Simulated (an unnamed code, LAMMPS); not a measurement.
# A ladder of settings on Li+ TFSI- in vinylene carbonate at 300 K (112 atoms), part 2 of 3

One fixed geometry of Li+ TFSI- in vinylene carbonate at 300 K (112 atoms) is solved on a ladder of settings. A setting counts as converged where the r.m.s. difference of forces stays under 1 % of the r.m.s. force.

unnamed code; Kohn-Sham DFT, PBE+D3(BJ), PAW (set soft_2), plane waves.

The cell: 2 N, 4 S, 38 O, 34 C, 12 F, 20 H and 2 Li. The network of contacts between molecules at the start is that of the classical potential that made the cell. The density was typed from a rule of thumb and may lie off the real one at this temperature. Only the Γ point is sampled in the main run, in a cell whose shortest periodic width is 12 Å.

So far. Step 3 (Plane-wave single point): The r.m.s. force component of 1.5 eV/Å and the pressure of 2.4 GPa set the scale for the differences below.

## 4. Functional PBEsol+D3(BJ)

PBEsol restores the gradient expansion of exchange for slowly varying densities and usually gives shorter bonds in solids than PBE. Besides, the parameters of the dispersion term change with the functional.

This step: Kohn-Sham DFT, PBEsol+D3(BJ), PAW (set soft_2), plane waves (unnamed code).

input.yaml reads:

```yaml
crystal:
  lattice:
    - [11.58532, 0.0, 0.0]
    - [0.0, 11.58532, 0.0]
    - [0.0, 0.0, 11.58532]
  atoms:
    [... the 112 atom lines of step 3 ...]
kpoints:
  mp_grid: { grid: [1, 1, 1] }
hamiltonian:
  xc: pbesol
  dispersion: d3bj
scf:
  occupations: { method: fermi_dirac, width: 0.025 }
output:
  forces: true
  stress: true
  populations: true
  dos:
    method: { smearing: { sigma: 0.08 } }
    de: 0.1
    projected: { site_lists: { C: [C], F: [F], H: [H], Li: [Li], "N": ["N"] } }
  eigenvalues: true
```

Started as:

```sh
$ dft run input.yaml --threads 4 --pin off --max-ram 8192MiB --backend cpu --events-out ev --progress --plain --runs-dir out
```

The program printed:

```text
[...]
Crystal: 112 atoms, lattice volume = 1554.977 Å³
Basis set: ecut = 420 eV, 30551 PW (Γ), exchange–correlation on 160×160×160 points (8 copies of the dense FFT grid, shifted against one another)
Bands: 366, of which v1, the nominal top of the filled ones, is band 254 counted from 1 (253 counted from 0)
Symmetry: 1 space group operations
[...]
k-points: 1
[...]
SCF iter   1: F=—  HF=-44277.495586 eV  |F-HF|=—  |Δ(HF+E_count)|=         —  Δρ=1.09e-2  dr2=1.63e0  ethr=1.77e-3  ⟨swp⟩=6.0  Hψ=1703  notcnv=0  defer=24
[...]
SCF iter  10: F=—  HF=-44277.151335 eV  |F-HF|=—  |Δ(HF+E_count)|=   4.41e-7  Δρ=3.88e-6  dr2=2.73e-7  ethr=6.68e-10  ⟨swp⟩=2.0  Hψ=514  notcnv=0  defer=103
SCF iter  11: F=-44277.151335 eV  HF=-44277.151335 eV  |F-HF|=7.05e-9  |Δ(HF+E_count)|=   6.37e-8  Δρ=1.90e-6  dr2=5.98e-8  ethr=1.97e-11  ⟨swp⟩=14.0  Hψ=2044  notcnv=0
SCF 1 converged in 11 iterations: F = -44277.151335 eV  dr2 = 5.98e-8
[...]
SCF converged after 11 iterations
Free energy (F): -44277.151335 eV
[...]
Internal energy: -44277.151335 eV  (E = F + TS)
E sigma→0 (E₀):  -44277.151335 eV
Fermi energy:    2.253277 eV
[...]
Σ components = -44277.151335   (vs F -44277.151335, Δ=0.00e0)
--- Forces (eV/Å), atoms counted from 1 ---
  atom   1  N      0.37354901     0.04996444    -0.04860677
  atom   2  S     -0.68387923     1.58018375    -1.81192705
  atom   3  O      0.35090182     0.11565475     0.09222469
  atom   4  O     -0.33333491    -2.36645136    -0.24454504
[...]
atom 112  Li     0.03645141    -0.01765012    -0.20204470
  max |Σ_I F_I| component: 6.84e-5 eV/Å
--- Stress (GPa, compression-positive) ---
        0.231941       0.406989       0.093472
        0.406987       0.258219       1.106438
        0.093472       1.106439       2.249736
  P = ⅓ Tr σ = 0.9133 GPa (9.133 kbar)
--- Band table (eV) ---
[...]
--- Löwdin populations: 112 sites ---
  site symbol       q [e]
     0      N      5.8760
     1      S      3.7545
     2      O      6.7469
[...]
111     Li      2.2838
  spilling = 0.014074 (of n_electrons = 508.000000)
```

Elapsed: 12 s, on 4 threads of Intel Xeon Platinum 8488C (Sapphire Rapids), shared host; peak memory 2.1 GiB.

Forces differ from the reference by 177 meV/Å r.m.s., 11 % of their size; the pressure by -1.4 GPa and the gap by -0.014 eV.

## 5. Functional r2SCAN+D3(BJ) (500 eV)

The meta-GGA r2SCAN uses the kinetic energy density as well as the density and its gradient. Besides, the parameters of the dispersion term change with the functional and the cutoff goes from 420 to 500 eV.

This step: Kohn-Sham DFT, r2SCAN+D3(BJ), PAW (set soft_2), plane waves (unnamed code).

input.yaml, as its differences from that of step 4:

```diff
@@ -10,3 +10,3 @@
 hamiltonian:
-  xc: pbesol
+  xc: r2scan
   dispersion: d3bj
@@ -17,3 +17,3 @@
   stress: true
-  populations: true
+  populations: intrinsic
   dos:
```

The program printed:

```text
Warning: the engine holds no damping parameters fitted to this dispersion correction and functional, so the run takes those fitted to r2scan beside the three-body term, which d3bj leaves out (hamiltonian.dispersion, under Limitations)
[...]
Crystal: 112 atoms, lattice volume = 1554.977 Å³
Basis set: ecut = 500 eV, 39607 PW (Γ), exchange–correlation on 360×360×360 points (64 copies of the dense FFT grid, shifted against one another)
Bands: 366, of which v1, the nominal top of the filled ones, is band 254 counted from 1 (253 counted from 0)
Symmetry: 1 space group operations
[...]
k-points: 1
[...]
SCF iter   1: F=—  HF=-44951.496745 eV  |F-HF|=—  |Δ(HF+E_count)|=         —  Δρ=1.14e-2  dr2=2.05e0  dr2_τ=1.27e1  ethr=1.77e-3  ⟨swp⟩=7.0  Hψ=1678  notcnv=0  defer=33
[...]
SCF iter  10: F=—  HF=-44952.115586 eV  |F-HF|=—  |Δ(HF+E_count)|=   3.56e-6  Δρ=4.38e-6  dr2=3.36e-7  dr2_τ=3.87e-8  ethr=3.53e-10  ⟨swp⟩=2.0  Hψ=515  notcnv=0  defer=103
SCF iter  11: F=-44952.115587 eV  HF=-44952.115587 eV  |F-HF|=1.42e-7  |Δ(HF+E_count)|=   7.15e-7  Δρ=1.39e-6  dr2=4.06e-8  dr2_τ=3.96e-9  ethr=1.97e-11  ⟨swp⟩=15.0  Hψ=2336  notcnv=0
SCF 1 converged in 11 iterations: F = -44952.115587 eV  dr2 = 4.06e-8
[...]
SCF converged after 11 iterations
Free energy (F): -44952.115587 eV
[...]
Internal energy: -44952.115587 eV  (E = F + TS)
E sigma→0 (E₀):  -44952.115587 eV
Fermi energy:    2.238076 eV
[...]
Σ components = -44952.115587   (vs F -44952.115587, Δ=0.00e0)
--- Forces (eV/Å), atoms counted from 1 ---
  atom   1  N      0.26800770     0.26177017    -0.00035029
  atom   2  S     -1.01129592     1.48182643    -2.09386689
  atom   3  O      0.58935573    -0.28275980     0.33702735
  atom   4  O     -0.01636910    -1.91582119    -0.16645851
[...]
atom 112  Li     0.02900853    -0.01995544    -0.20737627
  max |Σ_I F_I| component: 2.03e-4 eV/Å
--- Stress (GPa, compression-positive) ---
       -0.985276       0.347145       0.023728
        0.347146      -1.155537       1.028182
        0.023727       1.028183       1.360091
  P = ⅓ Tr σ = -0.2602 GPa (-2.602 kbar)
--- Band table (eV) ---
[...]
--- intrinsic populations: 112 sites ---
  site symbol       q [e]
     0      N      6.1054
     1      S      3.7584
     2      O      6.9359
[...]
111     Li      2.2694
  spilling = 0.000000 (of n_electrons = 508.000000)
```

Wall time 34 s (4 threads); peak memory 4.4 GiB.

Notices of the run: dispersion damping borrowed.

Forces differ from the reference by 275 meV/Å r.m.s., 18 % of their size; the pressure by -2.6 GPa and the gap by +0.41 eV. It took 34 s and 11 cycles; the reference's time can't be set against it, since the two runs asked for unlike analyses.

## 6. Cutoff 350 eV

The basis is cut, and this run measures the price in accuracy. It goes from 420 to 350 eV.

This step: Kohn-Sham DFT, PBE+D3(BJ), PAW (set soft_2), plane waves (unnamed code).

input.yaml, the sections that differ from step 5:

```yaml
hamiltonian:
  xc: pbe
  dispersion: d3bj
output:
  forces: true
  stress: true
  populations: true
  dos:
    method: { smearing: { sigma: 0.1 } }
    de: 0.1
    projected: { site_lists: { C: [C], F: [F], H: [H], Li: [Li], "N": ["N"] } }
  eigenvalues: true
basis:
  ecutwfc: "350 eV"
# crystal, kpoints, scf: as in step 5
```

The program printed:

```text
Warning: basis.ecutwfc = 350 eV is below the records' recommended 420 eV, and the density's cutoff is lower with it unless basis.ecutrho_ratio is high enough to keep the records' density cutoff: compare with a run at a higher cutoff
[...]
Crystal: 112 atoms, lattice volume = 1554.977 Å³
Basis set: ecut = 350 eV, 23031 PW (Γ), exchange–correlation on 144×144×144 points (8 copies of the dense FFT grid, shifted against one another)
Bands: 366, of which v1, the nominal top of the filled ones, is band 254 counted from 1 (253 counted from 0)
Symmetry: 1 space group operations
[...]
k-points: 1
[...]
SCF iter   1: F=—  HF=-44849.389884 eV  |F-HF|=—  |Δ(HF+E_count)|=         —  Δρ=9.64e-3  dr2=1.20e0  ethr=1.77e-3  ⟨swp⟩=6.0  Hψ=1653  notcnv=0  defer=23
[...]
SCF iter  10: F=—  HF=-44849.185508 eV  |F-HF|=—  |Δ(HF+E_count)|=   5.38e-7  Δρ=4.06e-6  dr2=2.79e-7  ethr=4.37e-10  ⟨swp⟩=2.0  Hψ=495  notcnv=0  defer=103
SCF iter  11: F=-44849.185508 eV  HF=-44849.185508 eV  |F-HF|=2.75e-8  |Δ(HF+E_count)|=   4.01e-8  Δρ=1.64e-6  dr2=4.83e-8  ethr=1.97e-11  ⟨swp⟩=14.0  Hψ=2055  notcnv=0
SCF 1 converged in 11 iterations: F = -44849.185508 eV  dr2 = 4.83e-8
[...]
SCF converged after 11 iterations
Free energy (F): -44849.185508 eV
[...]
Internal energy: -44849.185508 eV  (E = F + TS)
E sigma→0 (E₀):  -44849.185508 eV
Fermi energy:    2.288039 eV
[...]
Σ components = -44849.185508   (vs F -44849.185508, Δ=0.00e0)
--- Forces (eV/Å), atoms counted from 1 ---
  atom   1  N      0.45513023    -0.14993431    -0.14104009
  atom   2  S     -0.64523077     1.54000297    -1.83320650
  atom   3  O      0.17578351     0.36834211    -0.07809683
  atom   4  O     -0.48087867    -2.63908602    -0.27013486
[...]
atom 112  Li     0.03203901    -0.02290710    -0.20248229
  max |Σ_I F_I| component: 6.96e-5 eV/Å
--- Stress (GPa, compression-positive) ---
        1.930034       0.571120       0.133024
        0.571118       2.046052       1.342125
        0.133023       1.342125       3.726239
  P = ⅓ Tr σ = 2.5674 GPa (25.674 kbar)
--- Band table (eV) ---
[...]
--- Löwdin populations: 112 sites ---
  site symbol       q [e]
     0      N      5.8856
     1      S      3.7371
     2      O      6.7575
[...]
111     Li      2.2765
  spilling = 0.014075 (of n_electrons = 508.000000)
```

The job ended after 9.6 s (4 threads; peak memory 1.7 GiB).

The program notes that the cutoff lies under the one recommended for these potentials.

Forces differ from the reference by 29 meV/Å r.m.s., 1.9 % of their size, over a tolerance of 1 %; the energy by +55 meV/atom and the pressure by +0.21 GPa.

## 7. Dispersion D3(BJ)+ATM

The three-body term is added to the pairwise D3(BJ) of the reference. Such a term doesn't depend on the density, so the levels stay.

This step: Kohn-Sham DFT, PBE+D3(BJ) with three-body term, PAW (set soft_2), plane waves (unnamed code).

input.yaml, the sections that differ from step 6:

```yaml
hamiltonian:
  xc: pbe
  dispersion: d3bjatm
output:
  forces: true
  stress: true
  populations: true
  dos:
    method: { smearing: { sigma: 0.08 } }
    de: 0.1
    projected: { site_lists: { C: [C], F: [F], H: [H], Li: [Li], "N": ["N"] } }
  eigenvalues: true
# crystal, kpoints, scf: as in step 6
# basis: removed
```

The program printed:

```text
[...]
Crystal: 112 atoms, lattice volume = 1554.977 Å³
Basis set: ecut = 420 eV, 30551 PW (Γ), exchange–correlation on 160×160×160 points (8 copies of the dense FFT grid, shifted against one another)
Bands: 366, of which v1, the nominal top of the filled ones, is band 254 counted from 1 (253 counted from 0)
Symmetry: 1 space group operations
[...]
k-points: 1
[...]
SCF iter   1: F=—  HF=-44855.318760 eV  |F-HF|=—  |Δ(HF+E_count)|=         —  Δρ=8.27e-3  dr2=1.14e0  ethr=1.77e-3  ⟨swp⟩=6.0  Hψ=1656  notcnv=0  defer=27
[...]
SCF iter  10: F=—  HF=-44855.083993 eV  |F-HF|=—  |Δ(HF+E_count)|=   4.05e-7  Δρ=4.01e-6  dr2=2.60e-7  ethr=3.39e-10  ⟨swp⟩=2.0  Hψ=495  notcnv=0  defer=103
SCF iter  11: F=-44855.083993 eV  HF=-44855.083993 eV  |F-HF|=2.83e-8  |Δ(HF+E_count)|=   4.15e-8  Δρ=1.60e-6  dr2=4.54e-8  ethr=1.97e-11  ⟨swp⟩=14.0  Hψ=2112  notcnv=0
SCF 1 converged in 11 iterations: F = -44855.083993 eV  dr2 = 4.54e-8
[...]
SCF converged after 11 iterations
Free energy (F): -44855.083993 eV
[...]
Internal energy: -44855.083993 eV  (E = F + TS)
E sigma→0 (E₀):  -44855.083993 eV
Fermi energy:    2.284499 eV
[...]
Σ components = -44855.083993   (vs F -44855.083993, Δ=0.00e0)
--- Forces (eV/Å), atoms counted from 1 ---
  atom   1  N      0.45999524    -0.15951096    -0.14272983
  atom   2  S     -0.64100040     1.53965060    -1.84634636
  atom   3  O      0.17101444     0.37749060    -0.08123971
  atom   4  O     -0.48911801    -2.65138654    -0.28168175
[...]
atom 112  Li     0.03335542    -0.02266314    -0.20169191
  max |Σ_I F_I| component: 2.70e-5 eV/Å
--- Stress (GPa, compression-positive) ---
        1.753132       0.545663       0.129304
        0.545661       1.839215       1.292078
        0.129304       1.292078       3.614344
  P = ⅓ Tr σ = 2.4022 GPa (24.022 kbar)
--- Band table (eV) ---
[...]
--- Löwdin populations: 112 sites ---
  site symbol       q [e]
     0      N      5.8839
     1      S      3.7397
     2      O      6.7545
[...]
111     Li      2.2777
  spilling = 0.014147 (of n_electrons = 508.000000)
```

It took 13 s on 4 threads; peak memory 2.1 GiB; 47 s of CPU time.

Forces differ from the reference by 2.4 meV/Å r.m.s., 0.16 % of their size; the pressure by +0.044 GPa.

## 8. Support functions low

With localised support functions most steps grow linearly with size, though the diagonalisation grows faster unless the density matrix is cut; this run measures error and cost at this size.

This step: Kohn-Sham DFT, PBE+D3(BJ), PAW (set soft_2), localised support functions (low) (unnamed code).

input.yaml, the sections that differ from step 7:

```yaml
hamiltonian:
  xc: pbe
  dispersion: d3bj
scf:
  occupations: { method: fermi_dirac, width: 0.025 }
  eigensolver: { kind: { support_functions: { accuracy: low } } }
  max_iter: 150
output:
  forces: true
  stress: true
  populations: true
  dos:
    method: { smearing: { sigma: 0.15 } }
    de: 0.1
    projected: { site_lists: { C: [C], F: [F], H: [H], Li: [Li], "N": ["N"] } }
  eigenvalues: true
# crystal, kpoints: as in step 7
```

The program printed:

```text
Warning: scf.eigensolver.kind.support_functions: disabling space-group detection — the functions' gradient is summed over unrotated k-points, so no spatial operation reduces the k-mesh or symmetrises the density; time reversal is kept, so that k and −k are solved as one point where they differ and the mesh holds both, and exact exchange and, on two spinor components, a DFT+U term hold to it where the run has them: [...]
settings of this run that can trade accuracy for cost: scf.eigensolver.kind.support_functions; scf.eigensolver.kind.support_functions.accuracy: low [...]
[...]
Crystal: 112 atoms, lattice volume = 1554.977 Å³
Basis set: ecut = 420 eV, 30551 PW (Γ), exchange–correlation on 180×180×180 points (8 copies of the dense FFT grid, shifted against one another)
Bands: 305, of which v1, the nominal top of the filled ones, is band 254 counted from 1 (253 counted from 0)
Symmetry: 1 space group operations
k-points: 1
[...]
SCF iter   1: F=—  HF=-44922.808333 eV  |F-HF|=—  |Δ(HF+E_count)|=         —  Δρ=1.87e-1  dr2=1.12e3  ethr=1.00e-1
[...]
SCF iter  14: F=—  HF=-44855.933921 eV  |F-HF|=—  |Δ(HF+E_count)|=   1.71e-3  Δρ=4.14e-5  dr2=5.94e-5  ethr=3.97e-8  κ⁻¹=2.4e-4(r=7)
SCF iter  15: F=-44855.935220 eV  HF=-44855.935227 eV  |F-HF|=7.60e-6  |Δ(HF+E_count)|=   1.31e-3  Δρ=1.91e-5  dr2=1.47e-5  ethr=1.17e-8
SCF 1 converged in 15 iterations: F = -44855.955276 eV  dr2 = 1.47e-5
[...]
output.dos: on the support functions the solved levels are converged up to 3.955 eV from the Fermi level, so that the curves end at 3.128 eV, below the run's highest bands: a larger scf.n_extra_bands or scf.max_iter (beside forces or a stress its default or more) can extend them
SCF converged after 15 iterations
Stability not checked: this state was not tested for a lower state beside it, because the mixer in use, unlike msr1, does not test its closes by its own steps (another_mixer; see scf.mixing.algorithm and scf.lower_state_search)
Free energy (F): -44855.955276 eV
[...]
Internal energy: -44855.955276 eV  (E = F + TS)
E sigma→0 (E₀):  -44855.955276 eV
Fermi energy:    2.283968 eV
[...]
Σ components = -44855.955276   (vs F -44855.955276, Δ=0.00e0)
--- Forces (eV/Å), atoms counted from 1 ---
  atom   1  N      0.45977507    -0.15789050    -0.14290260
  atom   2  S     -0.64543479     1.53889759    -1.84850567
  atom   3  O      0.17326237     0.37488955    -0.07951812
  atom   4  O     -0.48665743    -2.64864729    -0.28066810
[...]
atom 112  Li     0.03461798    -0.02337824    -0.20155867
  max |Σ_I F_I| component: 5.83e-3 eV/Å
--- Stress (GPa, compression-positive) ---
        1.687999       0.543451       0.128083
        0.543447       1.771958       1.287467
        0.128081       1.287469       3.549192
  P = ⅓ Tr σ = 2.3364 GPa (23.364 kbar)
--- Band table (eV) ---
[...]
--- Löwdin populations: 112 sites ---
  site symbol       q [e]
     0      N      5.8836
     1      S      3.7399
     2      O      6.7541
[...]
111     Li      2.2778
  spilling = 0.014156 (of n_electrons = 508.000000)
[...]
```

The job ended after 2.5 min (4 threads; peak memory 4.2 GiB).

The program notes that the band table was not solved further than the SCF left it and it switched symmetry off.

Keys that differ from the reference: support_functions.accuracy = "low" and scf.max_iter = 150.

Forces differ from the reference by 4.4 meV/Å r.m.s., 0.29 % of their size, well within a tolerance of 1 %; the energy by -5.6 meV/atom and the pressure by -0.022 GPa. It took 2.5 min and 15 cycles; the reference's time can't be set against it, since the two runs asked for unlike analyses.

## 9. Cutoff 500 eV

The basis is enlarged, to see how much basis error the reference still holds. It goes from 420 to 500 eV.

This step: Kohn-Sham DFT, PBE+D3(BJ), PAW (set soft_2), plane waves (unnamed code).

input.yaml, the sections that differ from step 8:

```yaml
scf:
  occupations: { method: fermi_dirac, width: 0.025 }
output:
  forces: true
  stress: true
  populations: true
  dos:
    method: { smearing: { sigma: 0.1 } }
    de: 0.1
    projected: { site_lists: { C: [C], F: [F], H: [H], Li: [Li], "N": ["N"] } }
  eigenvalues: true
basis:
  ecutwfc: "500 eV"
# crystal, kpoints, hamiltonian: as in step 8
```

The program printed:

```text
[...]
Crystal: 112 atoms, lattice volume = 1554.977 Å³
Basis set: ecut = 500 eV, 39607 PW (Γ), exchange–correlation on 180×180×180 points (8 copies of the dense FFT grid, shifted against one another)
Bands: 366, of which v1, the nominal top of the filled ones, is band 254 counted from 1 (253 counted from 0)
Symmetry: 1 space group operations
[...]
k-points: 1
[...]
SCF iter   1: F=—  HF=-44855.962035 eV  |F-HF|=—  |Δ(HF+E_count)|=         —  Δρ=8.32e-3  dr2=1.15e0  ethr=1.77e-3  ⟨swp⟩=6.0  Hψ=1655  notcnv=0  defer=30
[...]
SCF iter  10: F=—  HF=-44855.728631 eV  |F-HF|=—  |Δ(HF+E_count)|=   4.09e-7  Δρ=4.01e-6  dr2=2.61e-7  ethr=3.37e-10  ⟨swp⟩=2.0  Hψ=495  notcnv=0  defer=103
SCF iter  11: F=-44855.728631 eV  HF=-44855.728631 eV  |F-HF|=3.00e-8  |Δ(HF+E_count)|=   4.27e-8  Δρ=1.63e-6  dr2=4.67e-8  ethr=1.97e-11  ⟨swp⟩=14.0  Hψ=2187  notcnv=0
SCF 1 converged in 11 iterations: F = -44855.728631 eV  dr2 = 4.67e-8
[...]
SCF converged after 11 iterations
Free energy (F): -44855.728631 eV
[...]
Internal energy: -44855.728631 eV  (E = F + TS)
E sigma→0 (E₀):  -44855.728631 eV
Fermi energy:    2.284420 eV
[...]
Σ components = -44855.728631   (vs F -44855.728631, Δ=0.00e0)
--- Forces (eV/Å), atoms counted from 1 ---
  atom   1  N      0.46078004    -0.15958924    -0.14363534
  atom   2  S     -0.64241536     1.53967181    -1.84587889
  atom   3  O      0.17072935     0.37874253    -0.08219539
  atom   4  O     -0.49005472    -2.65408773    -0.28148314
[...]
atom 112  Li     0.03433799    -0.02319075    -0.20195548
  max |Σ_I F_I| component: 4.14e-5 eV/Å
--- Stress (GPa, compression-positive) ---
        1.704692       0.545802       0.129573
        0.545800       1.788864       1.291270
        0.129573       1.291271       3.563000
  P = ⅓ Tr σ = 2.3522 GPa (23.522 kbar)
--- Band table (eV) ---
[...]
--- Löwdin populations: 112 sites ---
  site symbol       q [e]
     0      N      5.8835
     1      S      3.7402
     2      O      6.7539
[...]
111     Li      2.2779
  spilling = 0.014161 (of n_electrons = 508.000000)
```

The job ended after 16 s (4 threads; peak memory 2.6 GiB).

Forces differ from the reference by 2.3 meV/Å r.m.s., 0.15 % of their size, well within a tolerance of 1 %; the energy by -3.6 meV/atom.

[end of part 2 of 3]

[Logs are printed without paths, hosts, clocks, repeated set-up lines and the standing remarks that a program may print on its own settings, such as how far it seeks lower states.]

[Hosts, paths, dates, database ids (printed as entryN), source tags and the programs' standing remarks are cut or masked in the printed files.]
